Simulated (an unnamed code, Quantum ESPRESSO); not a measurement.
# Work function of Sc(0001), 4 layers, one monolayer of Al on top sites, part 3 of 6

Aim: the work function of each face of Sc(0001), 4 layers, one monolayer of Al on top sites, and how it moves with functional, pseudopotentials and boundary condition.

Quantum ESPRESSO 7.5; plane-wave DFT, PBE, GBRV ultrasoft pseudopotentials; geometry and cross-check by the unnamed code with PAW datasets.

So far. Step 4 (Potential by pp.x): The vacuum is flat to 1.2 meV/Å, so its level is well defined. Inside the slab the curve depends on the local part of the pseudopotentials; only the vacuum level has a meaning of its own. Step 5 (Planar and running averages): Where the running mean is not flat inside, average.x's window, rounded to the grid, doesn't match the spacings there.

### Step 6. Density by pp.x

The density shows how far the electrons spill into the vacuum.

Input file rho.in:

```
&inputpp
  prefix = 'scf'
  outdir = './out'
  filplot = 'rho.dat'
  plot_num = 0
/
```

Run with:

```console
$ OMP_NUM_THREADS=1 mpirun -n 4 pp.x -in rho.in > rho.out
```

Log:

```text
[banner, memory and clock lines left out]
Program POST-PROC v.7.5 starts

          URL

     ./out/scf.save/

     IMPORTANT: XC functional enforced from input :
     Exchange-correlation= PBE
                           (   1   4   3   4   0   0   0)
     Any further DFT definition will be discarded
     Please, verify this is what you really want

     Check: negative core charge=   -0.000003

     negative rho (up, down):  8.047E-04 0.000E+00

     Adding external electric field

     Computed dipole along edir(3) :
        Dipole               -0.0989 Ry au,         -0.2515 Debye
        Dipole field         -0.0007 Ry au,

        Potential amp.        0.0705 Ry
        Total length         48.8261 bohr

     Calling punch_plot, plot_num =   0
     Writing data to file  rho.dat
     Message from routine chdens:
     namelist plot not found or invalid, exiting
```

Read from the output:

| Item | Value |
| --- | --- |
| electrons by integration | 47.00 e |

The valence density, planar mean oscillates, so the rows of the table below give means over windows of 2.58 Å about each position, cut where the curve ends. Its maxima inside the range that stand out by 2 % of the span (Å: e/Å³): 8.3: 0.973, 11.0: 0.971, 13.6: 0.977, 16.0: 0.974, 19.1: 0.140. Its minima: 9.6: 0.117, 12.2: 0.117, 14.8: 0.127, 17.4: 0.0821.

Mean over planes. The valence density, planar mean by z; means over each step:

```csv
z (Å),"valence density, planar mean (e/Å³)"
1.29,1.6e-6
3.87,3.2e-4
6.45,0.0516
9.03,0.443
11.61,0.445
14.19,0.458
16.77,0.415
19.35,0.103
21.93,0.00453
24.51,9.3e-6
```

Valence density in the ca plane at fractional y = 0.000, with atoms of Sc and Al within 0.2 Å of it. It is the smooth field of the valence electrons, not physical close to the nuclei.

Ten steps, logarithmic in the rise over the least value, from '0' (0.0 e/Å³) to '9' (5.8 e/Å³), each cell a mean:
```
23699963222222236999732332322211000000000000
22478742222222224687522222222210000000000000
22234322222322222343221222222210000000000000
22222222223432222222111122222110000000000000
22222222223433222222111112222110000000000000
22223222223332222232211122222110000000000000
22356532222222223566322222222210000000000000
23599953222222235899632232222211000000000000
23799973222222237999842331542211000000000000
```
Columns run along c (16.0 Å, from fractional 0.35 to 0.95 of the cell), rows up along a (3.3 Å). Atoms in or near the plane, at fractional coordinates: Sc at (0.41, 0.00), Sc at (0.60, 0.00), Al at (0.71, 0.00).

The density integrates to 47.000 electrons, as the 47 of the input ask.

### Step 7. Projections on atomic orbitals

Projections on atomic orbitals tell which layers and orbitals hold the states near the zero of energy.

Input file pdos.in:

```
&projwfc
  prefix = 'scf'
  outdir = './out'
  filpdos = 'pdos'
  Emin = -6.024
  Emax = 5.976
  DeltaE = 0.1
  ngauss = 0
  degauss = 0.01
/
```

Run with:

```console
$ OMP_NUM_THREADS=1 mpirun -n 4 projwfc.x -in pdos.in > pdos.out
```

Log:

```text
[banner, memory and clock lines left out]
Program PROJWFC v.7.5 starts

          URL

     ./out/scf.save/

     IMPORTANT: XC functional enforced from input :
     Exchange-correlation= PBE
                           (   1   4   3   4   0   0   0)
     Any further DFT definition will be discarded
     Please, verify this is what you really want

     Check: negative core charge=   -0.000003

     negative rho (up, down):  8.047E-04 0.000E+00

     Adding external electric field

     Computed dipole along edir(3) :
        Dipole               -0.0989 Ry au,         -0.2515 Debye
        Dipole field         -0.0007 Ry au,

        Potential amp.        0.0705 Ry
        Total length         48.8261 bohr

     Gaussian broadening (read from input): ngauss,degauss=   0    0.010000

     Calling projwave ....
     one sub-group per band group will be used

     linear algebra parallelized on   4 procs

  Problem Sizes
  natomwfc =           56
  nx       =           28
  nbnd     =           29
  nkstot   =           74
  npwx     =         1867
  nkb      =           81

     Atomic states used for projection
     (read from pseudopotential files):

     state #   1: atom   1 (Sc ), wfc  1 (l=0 m= 1)
     state #   2: atom   1 (Sc ), wfc  2 (l=1 m= 1)
     state #   3: atom   1 (Sc ), wfc  2 (l=1 m= 2)
     state #   4: atom   1 (Sc ), wfc  2 (l=1 m= 3)
     state #   5: atom   1 (Sc ), wfc  3 (l=0 m= 1)
     state #   6: atom   1 (Sc ), wfc  4 (l=2 m= 1)
     state #   7: atom   1 (Sc ), wfc  4 (l=2 m= 2)
     state #   8: atom   1 (Sc ), wfc  4 (l=2 m= 3)
     state #   9: atom   1 (Sc ), wfc  4 (l=2 m= 4)
     state #  10: atom   1 (Sc ), wfc  4 (l=2 m= 5)
     state #  11: atom   1 (Sc ), wfc  5 (l=1 m= 1)
     state #  12: atom   1 (Sc ), wfc  5 (l=1 m= 2)
     state #  13: atom   1 (Sc ), wfc  5 (l=1 m= 3)
     state #  14: atom   2 (Sc ), wfc  1 (l=0 m= 1)
     state #  15: atom   2 (Sc ), wfc  2 (l=1 m= 1)
     state #  16: atom   2 (Sc ), wfc  2 (l=1 m= 2)
     state #  17: atom   2 (Sc ), wfc  2 (l=1 m= 3)
     state #  18: atom   2 (Sc ), wfc  3 (l=0 m= 1)
     state #  19: atom   2 (Sc ), wfc  4 (l=2 m= 1)
     state #  20: atom   2 (Sc ), wfc  4 (l=2 m= 2)
     state #  21: atom   2 (Sc ), wfc  4 (l=2 m= 3)
     state #  22: atom   2 (Sc ), wfc  4 (l=2 m= 4)
     state #  23: atom   2 (Sc ), wfc  4 (l=2 m= 5)
     state #  24: atom   2 (Sc ), wfc  5 (l=1 m= 1)
     state #  25: atom   2 (Sc ), wfc  5 (l=1 m= 2)
     state #  26: atom   2 (Sc ), wfc  5 (l=1 m= 3)
     state #  27: atom   3 (Sc ), wfc  1 (l=0 m= 1)
     state #  28: atom   3 (Sc ), wfc  2 (l=1 m= 1)
     state #  29: atom   3 (Sc ), wfc  2 (l=1 m= 2)
     state #  30: atom   3 (Sc ), wfc  2 (l=1 m= 3)
     state #  31: atom   3 (Sc ), wfc  3 (l=0 m= 1)
     state #  32: atom   3 (Sc ), wfc  4 (l=2 m= 1)
     state #  33: atom   3 (Sc ), wfc  4 (l=2 m= 2)
     state #  34: atom   3 (Sc ), wfc  4 (l=2 m= 3)
     state #  35: atom   3 (Sc ), wfc  4 (l=2 m= 4)
     state #  36: atom   3 (Sc ), wfc  4 (l=2 m= 5)
     state #  37: atom   3 (Sc ), wfc  5 (l=1 m= 1)
     state #  38: atom   3 (Sc ), wfc  5 (l=1 m= 2)
     state #  39: atom   3 (Sc ), wfc  5 (l=1 m= 3)
     state #  40: atom   4 (Sc ), wfc  1 (l=0 m= 1)
     state #  41: atom   4 (Sc ), wfc  2 (l=1 m= 1)
     state #  42: atom   4 (Sc ), wfc  2 (l=1 m= 2)
     state #  43: atom   4 (Sc ), wfc  2 (l=1 m= 3)
     state #  44: atom   4 (Sc ), wfc  3 (l=0 m= 1)
     state #  45: atom   4 (Sc ), wfc  4 (l=2 m= 1)
     state #  46: atom   4 (Sc ), wfc  4 (l=2 m= 2)
     state #  47: atom   4 (Sc ), wfc  4 (l=2 m= 3)
     state #  48: atom   4 (Sc ), wfc  4 (l=2 m= 4)
     state #  49: atom   4 (Sc ), wfc  4 (l=2 m= 5)
     state #  50: atom   4 (Sc ), wfc  5 (l=1 m= 1)
     state #  51: atom   4 (Sc ), wfc  5 (l=1 m= 2)
     state #  52: atom   4 (Sc ), wfc  5 (l=1 m= 3)
     state #  53: atom   5 (Al ), wfc  1 (l=0 m= 1)
     state #  54: atom   5 (Al ), wfc  2 (l=1 m= 1)
     state #  55: atom   5 (Al ), wfc  2 (l=1 m= 2)
     state #  56: atom   5 (Al ), wfc  2 (l=1 m= 3)

[... projections of each state ...]
Lowdin Charges:

     Atom #   1: total charge =  10.9736, s =  2.4080,
     Atom #   1: total charge =  10.9736, p =  6.9107, pz=  2.2527, px=  2.3290, py=  2.3290,
     Atom #   1: total charge =  10.9736, d =  1.6548, dz2=  0.2423, dxz=  0.3360, dyz=  0.3360, dx2-y2=  0.3703, dxy=  0.3703,
     Atom #   2: total charge =  11.0036, s =  2.3079,
     Atom #   2: total charge =  11.0036, p =  6.9950, pz=  2.3198, px=  2.3376, py=  2.3376,
     Atom #   2: total charge =  11.0036, d =  1.7007, dz2=  0.3524, dxz=  0.3349, dyz=  0.3349, dx2-y2=  0.3392, dxy=  0.3392,
     Atom #   3: total charge =  11.0196, s =  2.3002,
     Atom #   3: total charge =  11.0196, p =  6.9943, pz=  2.3230, px=  2.3356, py=  2.3356,
     Atom #   3: total charge =  11.0196, d =  1.7251, dz2=  0.4031, dxz=  0.3197, dyz=  0.3197, dx2-y2=  0.3413, dxy=  0.3413,
     Atom #   4: total charge =  11.0952, s =  2.3521,
     Atom #   4: total charge =  11.0952, p =  7.0433, pz=  2.3752, px=  2.3340, py=  2.3340,
     Atom #   4: total charge =  11.0952, d =  1.6999, dz2=  0.4229, dxz=  0.3053, dyz=  0.3053, dx2-y2=  0.3332, dxy=  0.3332,
     Atom #   5: total charge =   2.8437, s =  1.3099,
     Atom #   5: total charge =   2.8437, p =  1.5338, pz=  0.5129, px=  0.5104, py=  0.5104,
     Atom #   5: total charge =   2.8437, d =  0.0000, dz2=  0.0000, dxz=  0.0000, dyz=  0.0000, dx2-y2=  0.0000, dxy=  0.0000,
     Spilling Parameter:   0.0014
```

Read from the output:

| Property | Result |
| --- | --- |
| spilling of the projection | 0.0014 |

Projected DOS an atom over height of the atomic layer and energy from the Fermi level. Columns are the atomic layers from the bottom up.

Ten even steps from '0' (0.00 states/eV) to '9' (2.99 states/eV), each cell a mean:
```
93341
96561
65663
33342
33321
22221
11110
11111
00000
01111
00001
00000
00001
00000
00001
00000
00000
00000
00000
00000
00000
00000
```
Columns: height of the atomic layer (Å) from 8.3 to 19.0 (not evenly spaced); rows upwards: energy from the Fermi level (eV) from -8.00 to 0.600.

The atomic orbitals miss 0.1 % of the occupied states; for empty states the projections can miss much more.

### Step 8. SCF with pw.x: open boundaries by the effective screening medium

Open boundaries by another road: assume_isolated = 'esm' with bc1, the slab centred on z = 0.

Input file esm.in:

```
&control
  prefix = 'esm'
  outdir = './out'
  pseudo_dir = './pseudo'
  calculation = 'scf'
  tprnfor = .true.
/
&system
  ibrav = 0
  nat = 5
  ntyp = 2
  ecutwfc = 40
  ecutrho = 200
  occupations = 'smearing'
  smearing = 'mv'
  degauss = 0.02
  assume_isolated = 'esm'
  esm_bc = 'bc1'
/
&electrons
  conv_thr = 1e-07
  mixing_beta = 0.4
  electron_maxstep = 120
  mixing_mode = 'local-TF'
/
ATOMIC_SPECIES
  Sc  44.9559  sc_pbe_v1.uspp.F.UPF
  Al  26.9815  al_pbe_v1.uspp.F.UPF
CELL_PARAMETERS angstrom
  3.30999999998470 0.00000000000000 0.00000000000000
  1.65499999999235 2.86654408651325 0.00000000000000
  0.00000000000000 0.00000000000000 26.91421000000000
ATOMIC_POSITIONS crystal
  Sc  0.666666666667 0.666666666667 -0.199477183469
  Sc  0.000000000000 0.000000000000 -0.101459444869
  Sc  0.666666666667 0.666666666667 -0.004655195287
  Sc  0.000000000000 0.000000000000 0.089110991297
  Al  0.000000000000 0.000000000000 0.199477183469
K_POINTS automatic
  12 12 1 0 0 0
```

Run with:

```console
$ OMP_NUM_THREADS=1 mpirun -n 4 pw.x -nk 4 -in esm.in > esm.out
```

Log:

```text
[banner, memory and clock lines left out]
Program PWSCF v.7.5 starts
[citation notice left out]

[...]
Message from routine setup:
[...]
bravais-lattice index     =            0
     lattice parameter (alat)  =       6.2550  a.u.
     unit-cell volume          =    1723.3157 (a.u.)^3
     number of atoms/cell      =            5
     number of atomic types    =            2
     number of electrons       =        47.00
     number of Kohn-Sham states=           29
     kinetic-energy cutoff     =      40.0000  Ry
     charge density cutoff     =     200.0000  Ry
     scf convergence threshold =      1.0E-07
     mixing beta               =       0.4000
     number of iterations used =            8  local-TF  mixing
     Exchange-correlation= SLA  PW   PBE  PBE
                           (   1   4   3   4   0   0   0)

     Effective Screening Medium Method
     Boundary Conditions: Vacuum-Slab-Vacuum
     total charge in unit cell        =   0.0000
     grid points for fit at edges     =        4

[...]
PseudoPot. # 1 for Sc read from file:
     ./pseudo/sc_pbe_v1.uspp.F.UPF
     Pseudo is Ultrasoft + core correction, Zval = 11.0
     Generated by new atomic code, or converted to UPF format
     Using radial grid of  849 points,  6 beta functions with:
                l(1) =   0
                l(2) =   0
                l(3) =   1
                l(4) =   1
                l(5) =   2
                l(6) =   2
     Q(r) pseudized with  6 coefficients,  rinner =    1.200   1.200   1.200
                                                       1.200   1.200

     PseudoPot. # 2 for Al read from file:
     ./pseudo/al_pbe_v1.uspp.F.UPF
     Pseudo is Ultrasoft + core correction, Zval =  3.0
     Generated by new atomic code, or converted to UPF format
     Using radial grid of  893 points,  3 beta functions with:
                l(1) =   0
                l(2) =   1
                l(3) =   2
     Q(r) pseudized with  8 coefficients,  rinner =    0.900   0.900   0.900
                                                       0.900   0.900

     atomic species   valence    mass     pseudopotential
     Sc               11.00    44.95590     Sc( 1.00)
     Al                3.00    26.98150     Al( 1.00)

      6 Sym. Ops. (no inversion) found

[...]
number of k points=    19  Marzari-Vanderbilt smearing, width (Ry)=  0.0200
[...]
Dense  grid:    82267 G-vectors     FFT dimensions: (  30,  30, 240)

     Smooth grid:    58993 G-vectors     FFT dimensions: (  25,  25, 216)

     Check: negative core charge=   -0.000003

     Initial potential from superposition of free atoms

     starting charge      46.9879, renormalised to      47.0000

     negative rho (up, down):  8.537E-04 0.000E+00
     Starting wfcs are   56 randomized atomic wfcs

     Self-consistent Calculation

     iteration #  1     ecut=    40.00 Ry     beta= 0.40
     Davidson diagonalization with overlap
     ethr =  1.00E-02,  avg # of iterations =  1.1

     negative rho (up, down):  3.653E-05 0.000E+00

     total energy              =    -383.79465927 Ry
     estimated scf accuracy    <       4.14299703 Ry

     iteration #  2     ecut=    40.00 Ry     beta= 0.40
[...]
negative rho (up, down):  2.799E-07 0.000E+00

[...]
total energy              =    -383.75270999 Ry
     estimated scf accuracy    <       1.37029542 Ry

     iteration #  3     ecut=    40.00 Ry     beta= 0.40
[...]
negative rho (up, down):  7.430E-08 0.000E+00

[...]
total energy              =    -383.78723385 Ry
     estimated scf accuracy    <       0.42656489 Ry

     iteration #  4     ecut=    40.00 Ry     beta= 0.40
[...]
negative rho (up, down):  1.534E-07 0.000E+00

[...]
total energy              =    -383.81110588 Ry
     estimated scf accuracy    <       0.31066774 Ry

     iteration #  5     ecut=    40.00 Ry     beta= 0.40
[...]
negative rho (up, down):  5.154E-07 0.000E+00

[...]
total energy              =    -383.78197732 Ry
     estimated scf accuracy    <       0.65504058 Ry

     iteration #  6     ecut=    40.00 Ry     beta= 0.40
[...]
total energy              =    -383.81647828 Ry
     estimated scf accuracy    <       0.08210480 Ry

[...]
iteration # 45     ecut=    40.00 Ry     beta= 0.40
[...]
negative rho (up, down):  7.545E-04 0.000E+00

[...]
total energy              =    -383.85874163 Ry
     estimated scf accuracy    <       0.00000635 Ry

     iteration # 46     ecut=    40.00 Ry     beta= 0.40
[...]
c_bands:  1 eigenvalues not converged
[...]
negative rho (up, down):  7.544E-04 0.000E+00

[...]
total energy              =    -383.85875017 Ry
     estimated scf accuracy    <       0.00000067 Ry

     iteration # 47     ecut=    40.00 Ry     beta= 0.40
[...]
negative rho (up, down):  7.819E-04 0.000E+00

[...]
total energy              =    -383.85873994 Ry
     estimated scf accuracy    <       0.00000016 Ry

     iteration # 48     ecut=    40.00 Ry     beta= 0.40
[...]
negative rho (up, down):  8.034E-04 0.000E+00

[...]
End of self-consistent calculation

          k = 0.0000 0.0000 0.0000 (  7375 PWs)   bands (ev):

   -53.9745 -53.6777 -53.5051 -53.3750 -32.6819 -32.4231 -32.4231 -32.3593
   -32.1739 -32.1615 -32.1615 -31.9805 -31.9805 -31.9343 -31.8565 -31.8565
   -10.6452  -8.8880  -8.1163  -7.0844  -6.1175  -4.9601  -4.0238  -3.5059
    -3.0139  -2.7268  -2.7229  -2.5270  -2.5253

          k = 0.0000 0.0962 0.0000 (  7377 PWs)   bands (ev):

   -53.9723 -53.6754 -53.5028 -53.3730 -32.6787 -32.4415 -32.4273 -32.3546
   -32.1849 -32.1670 -32.1657 -32.0005 -31.9849 -31.9321 -31.8727 -31.8603
   -10.5219  -8.7399  -7.9739  -6.9474  -5.9865  -4.8763  -4.0094  -3.5877
    -3.0664  -2.8632  -2.7193  -2.6199  -2.5799

[...]
the Fermi energy is    -4.0878 ev

!    total energy              =    -383.85872220 Ry
     estimated scf accuracy    <       0.00000004 Ry
     smearing contrib. (-TS)   =      -0.00305323 Ry
     internal energy E=F+TS    =    -383.85566898 Ry

     The total energy is F=E-TS. E is the sum of the following terms:
     one-electron contribution =    5698.22184182 Ry
     hartree contribution      =   -2863.27800041 Ry
     xc contribution           =     -57.23402748 Ry
     ewald contribution        =   -3161.56548290 Ry

     convergence has been achieved in  48 iterations

     negative rho (up, down):  8.034E-04 0.000E+00

     Forces acting on atoms (cartesian axes, Ry/au):

     atom    1 type  1   force =     0.00000000    0.00000000    0.00967735
     atom    2 type  1   force =    -0.00000000   -0.00000000   -0.00859794
     atom    3 type  1   force =     0.00000000    0.00000000   -0.00109380
     atom    4 type  1   force =     0.00000000    0.00000000   -0.00077843
     atom    5 type  2   force =     0.00000000    0.00000000    0.00031910

     Total force =     0.013018     Total SCF correction =     0.001064

[...]
```

Numbers from this step:

```
free energy                                                    : -5222.6640 eV
Fermi energy                                                   : -4.088 eV
vacuum line at the lower end of the cell, over the Fermi level : 3.582 eV
vacuum line at the upper end of the cell, over the Fermi level : 4.594 eV
```

Electrostatic potential energy of an electron; zero at the Fermi level. Potential energy, planar mean against z:

z (Å), potential energy, planar mean (eV) and a bar from the least value:
```
    -13.0        3.6 ############################
    -12.5        3.6 ############################
    -12.0        3.6 ############################
    -11.5        3.6 ############################
    -11.0        3.6 ############################
    -10.5        3.6 ############################
    -10.0        3.6 ############################
     -9.5        3.6 ############################
     -9.0        3.6 ############################
     -8.5        3.5 ############################
     -8.0        3.4 ############################
     -7.5        3.0 ###########################
     -7.0        2.1 ##########################
     -6.5       -0.1 ######################
     -6.0       -5.9 ###########
     -5.5      -12.4 
     -5.0       -9.3 #####
     -4.5       -1.5 ###################
     -4.0        0.9 #######################
     -3.5       -2.9 #################
     -3.0      -10.6 ###
     -2.5      -11.0 ##
     -2.0       -3.5 ################
     -1.5        0.5 #######################
     -1.0       -1.5 ###################
     -0.5       -9.0 ######
      0.0      -11.9 #
      0.5       -5.0 #############
      1.0        0.3 ######################
      1.5       -1.2 ####################
      2.0       -8.7 #######
      2.5      -12.4 
      3.0       -6.0 ###########
      3.5        0.5 #######################
      4.0        2.4 ##########################
      4.5        0.2 ######################
      5.0       -6.7 ##########
      5.5       -9.4 #####
      6.0       -3.0 #################
      6.5        2.0 #########################
      7.0        3.8 #############################
      7.5        4.3 ##############################
      8.0        4.5 ##############################
      8.5        4.6 ##############################
      9.0        4.6 ##############################
      9.5        4.6 ##############################
     10.0        4.6 ##############################
     10.5        4.6 ##############################
     11.0        4.6 ##############################
     11.5        4.6 ##############################
     12.0        4.6 ##############################
     12.5        4.6 ##############################
     13.0        4.6 ##############################
```

The vacuum levels are read from the outermost 0.7 Å of the cell on either side.

The run needed 48 iterations to bring the estimated error under 1e-07 Ry; the largest force on any atom, held or free, is 0.25 eV/Å.

The upper level is 4.594 eV against 4.588 eV from the periodic run.

(Continued in part 4 of 6.)

[Logs are printed without paths, hosts, clocks, repeated set-up lines and the standing remarks that a program may print on its own settings, such as how far it seeks lower states.]

[Hosts, paths, dates, database ids (printed as entryN), source tags and the programs' standing remarks are cut or masked in the printed files.]

[Maps of the electrostatic potential energy from the unnamed code leave out the sawtooth potential of an applied field or a dipole correction, so their vacuum need not be flat; planar profiles and work functions include it.]
